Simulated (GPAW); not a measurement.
# Heat sharing between emitter and collector in a copper chain with one phosphorus atom at 0.15 V

A current through an atomic contact heats the two electrodes, but not necessarily equally. Anyone who places a thermometer in one of them, or wants to know which side of a contact runs hotter, needs the division. Here it is worked out for a monatomic copper chain with one phosphorus atom in line, at 0.15 V and 300 K. The first pass through the numbers contains an error of counting, which a balance of energy exposes and which is then put right.

## Where the heat is released

Transport is taken as coherent and elastic, so an electron crosses the contact at fixed energy E and gives up no heat there. It relaxes inside the leads, within an inelastic length. Let L be the emitter and R the collector, with energies measured from the Fermi level and the bias split evenly:

μ_L = +eV/2, μ_R = −eV/2

The electron leaves a hole at E in the emitter. Filling it from μ_L releases μ_L − E. In the collector the electron arrives at E and releases E − μ_R. Either amount may be negative. The net number crossing per unit time and energy is (2/h)T(E)(f_L − f_R), where the 2 counts spin, so

P_L = (2/h) ∫ (μ_L − E) T(E) (f_L − f_R) dE

P_R = (2/h) ∫ (E − μ_R) T(E) (f_L − f_R) dE

The sum is IV for any T(E), because each electron releases eV in all. Since μ_L + μ_R = 0, the difference is

P_R − P_L = (4/h) ∫ E T(E) (f_L − f_R) dE

The factor f_L − f_R is even in E, so a transmission that is even about the Fermi level divides the heat equally. The first approximation is to hold T(E) fixed under bias. The second is to replace it by a straight line, T(E) = T₀ + T′E.

Three integrals are then needed. The first two are ∫(f_L − f_R)dE = eV and, by symmetry, ∫E(f_L − f_R)dE = 0. For the third, integration by parts gives

∫ E² (f_L − f_R) dE = ∫ (E³/3) (−f_L′ + f_R′) dE

Around each μ, put E = μ + x. The function −f′ is even in x, has unit area, and has mean square width (π²/3)(k_BΘ)². Each lead therefore contributes μ³/3 + μ(π²/3)(k_BΘ)², and subtracting R from L gives

∫ E² (f_L − f_R) dE = (eV)³/12 + (π²/3)(k_BΘ)² eV

The results are

P = IV = G₀T₀V²

P_R − P_L = (4/h) T′ [(eV)³/12 + (π²/3)(k_BΘ)² eV]

The term linear in V is the Peltier heat. To express it through the thermopower S, warm one lead by dΘ. The extra electron flow is proportional to T′(π²/3)k_B²Θ dΘ, and the voltage that stops it acts through T₀. Hence

S = −(π²/3)(k_B²Θ/e) T′/T₀

## First pass through the numbers

| quantity | symbol | value | unit | origin |
| --- | --- | --- | --- | --- |
| transmission per spin one grid step below the Fermi level | T_- | 0.5434 | – | computed [1] |
| transmission at the Fermi level | T_0 | 0.5365 | – | computed [1] |
| transmission one grid step above | T_+ | 0.5298 | – | computed [1] |
| grid step | δ | 0.02500 | eV | computed [1] |
| bias, split evenly | V | 0.15 | V | chosen condition |
| temperature of both leads | Θ | 300 | K | chosen condition |
| level of the transmission function | level | PBE, dzp atomic-orbital basis | – | computed [1] |

[1] Computed: GPAW 26.7.0, PAW setups; Landauer transmission from Green's functions with principal layers (ASE), zero bias.

Constants: k_B = 8.6173×10⁻⁵ eV/K; G_0 = 7.7481×10⁻⁵ S.

The slope of the transmission follows from the two neighbouring grid points:

T′ = (T₊ − T₋)/(2δ) = (0.5298 − 0.5434)/(2 × 0.02500 eV) = −0.272 eV⁻¹

The thermal energy is

k_BΘ = 8.6173×10⁻⁵ eV/K × 300 K = 0.02585 eV

and the total power is

P = G₀T₀V² = 7.7481×10⁻⁵ S × 0.5365 × (0.1500 V)² × 10⁹ nW/W = 935 nW

For the Peltier part, a current I = GV with G = G₀T₀ carries the heat ΘSI. The slope is negative, so S is positive and the collector receives less. With energies in eV and V in volts, the elementary charges cancel:

ΔP₁ = −GΘSV = G₀T′(π²/3)(k_BΘ)²V

ΔP₁ = 7.7481×10⁻⁵ × (−0.272) × (π²/3) × 0.02585² × 0.1500 × 10⁹ = −6.95 nW

The cubic part, with 4/h = 2G₀/e², is

ΔP₃ = 2G₀T′V³/12 = 2 × 7.7481×10⁻⁵ × (−0.272) × (0.1500³/12) × 10⁹ = −11.9 nW

Together they give

P_R − P_L = −6.95 − 11.9 = −18.9 nW

## The energy balance objects

Consider the Peltier heat alone. An equal division gives each lead P/2. If the collector then receives 6.95 nW less and this is also the whole change in the difference, the emitter must have stayed at P/2. The two powers would add up to 6.95 nW less than IV, which the derivation forbids.

The fault lies in taking ΘSI for the difference. It is the change in one lead. What the collector loses the emitter gains, so the difference contains it twice, as the prefactor 4/h already required:

ΔP₁ = −2GΘSV = 2G₀T′(π²/3)(k_BΘ)²V

ΔP₁ = 2 × 7.7481×10⁻⁵ × (−0.272) × (π²/3) × 0.02585² × 0.1500 × 10⁹ = −13.9 nW

The cubic part came from the full difference and stands. Therefore

P_R − P_L = −13.9 − 11.9 = −25.8 nW

P_R/P = 1/2 + (P_R − P_L)/(2P) = 0.5 − 25.8/(2 × 935) = 0.486

At small bias the Peltier heat can exceed the collector's half of the Joule heat. The collector is cooled when GΘ|S|V > GV²/2, that is, below

V_cool = 2Θ|S| = 2 × (0.272/0.5365) × (π²/3) × 0.02585² × 10³ mV/V = 2.23 mV

At 0.15 V both leads are heated.

## Against the full integrals

The reference evaluates the integrals for P_L and P_R with the same Fermi functions, but over the whole computed zero-bias T(E) instead of a straight line. It therefore tests the linear expansion. The table lists every second grid point.

transmission over the range that the bias window and its thermal edges cover (input of the reference) (computed: GPAW 26.7.0, PAW setups; Landauer transmission from Green's functions with principal layers (ASE), zero bias):

| E − E_F (eV) | T(E) |
| --- | --- |
| −0.2000 | 0.7283 |
| −0.1500 | 0.6260 |
| −0.1000 | 0.5646 |
| −0.05000 | 0.5504 |
| 0 | 0.5365 |
| 0.05000 | 0.5232 |
| 0.1000 | 0.5104 |
| 0.1500 | 0.4983 |
| 0.2000 | 0.4867 |

| quantity | by hand | reference | unit | hand value less reference |
| --- | --- | --- | --- | --- |
| difference of the two powers | −25.8 | −30.2 (a) | nW | +4.40 (+14.6 %) |
| total power | 935 | 938 (a) | nW | −3.0 (−0.3 %) |
| share in the collector | 0.486 | 0.484 (a) | – | +0.0020 |

(a) Full calculation, as in [1].

The emitter receives the larger share, about 51 % in the estimate, because slightly more electrons cross in the lower half of the window than in the upper half. The close agreement of the shares is a mild test, since both start from one half. The difference of the powers is the sharper one, and there the line gives about 15 % too little asymmetry.

The table shows why. Between −0.10 and +0.10 eV the transmission falls by about 0.054, just as the slope predicts. Between −0.15 and +0.15 eV it falls by about 0.13, where the line gives about 0.08. The thermal edges of the window reach that far: f_L − f_R is still about 0.05 at ±0.15 eV and 0.008 at ±0.20 eV. Weighting the departures from the line at these points in the integral for P_R − P_L adds roughly −4 nW, which accounts for the miss. The same rise of T(E) at low energy lifts the total power slightly.

A larger doubt lies in the transmission itself, which estimate and reference share. PBE can easily misplace levels in such a contact by a tenth of an electronvolt. If the Fermi level sat 0.1 eV lower on this curve, the slope, averaged over 0.05 eV on either side, would be about −0.8 eV⁻¹, and the asymmetry would be roughly three times as large. The leads are also monatomic chains, with narrower bands and poorer screening than bulk electrodes. The sign and the modest size of the asymmetry therefore belong to this model contact; a real junction may differ in both. Reversing the bias swaps emitter and collector, so a thermometer in one lead would see the difference P_L − P_R directly.

## Range of the formula

The straight line serves while the bias window and its thermal edges stay within some 0.1 eV of the Fermi level. At 0.15 V this means cooling to about 100 K. Lowering the bias at 300 K helps only in part: the full calculation gives a small-bias thermopower still roughly 10 % larger than the line does, because the thermal edges alone reach the steeper part of T(E). Outside this range the full integral over T(E) takes over, and at higher bias the transmission must be recalculated with the voltage applied. On cooling, the Peltier part of the difference vanishes as Θ², while the cubic part remains.

Weak coupling of the atom to the chain would narrow its resonances. Once they are no wider than the bias window or k_BΘ, the expansion fails, and for very weak coupling the charging of the atom governs the current. The contact must also be shorter than the inelastic length, or heat is released within it. Even in a short contact, a bias whose energy eV exceeds the vibrational quanta lets some electrons heat the junction itself, a channel that elastic transport leaves out.

Measured cost of this study's runs, whether or not they are used above (GPAW, PBE, LCAO, Cu12P, 13 atoms, k-mesh 1×1×3, basis dzp), all on 1 thread of Arm Neoverse V2, shared host:

| run | transverse mesh | wall time |
| --- | --- | --- |
| relaxation | – | 94 s |
| transmission | 1×1 | 52 s |
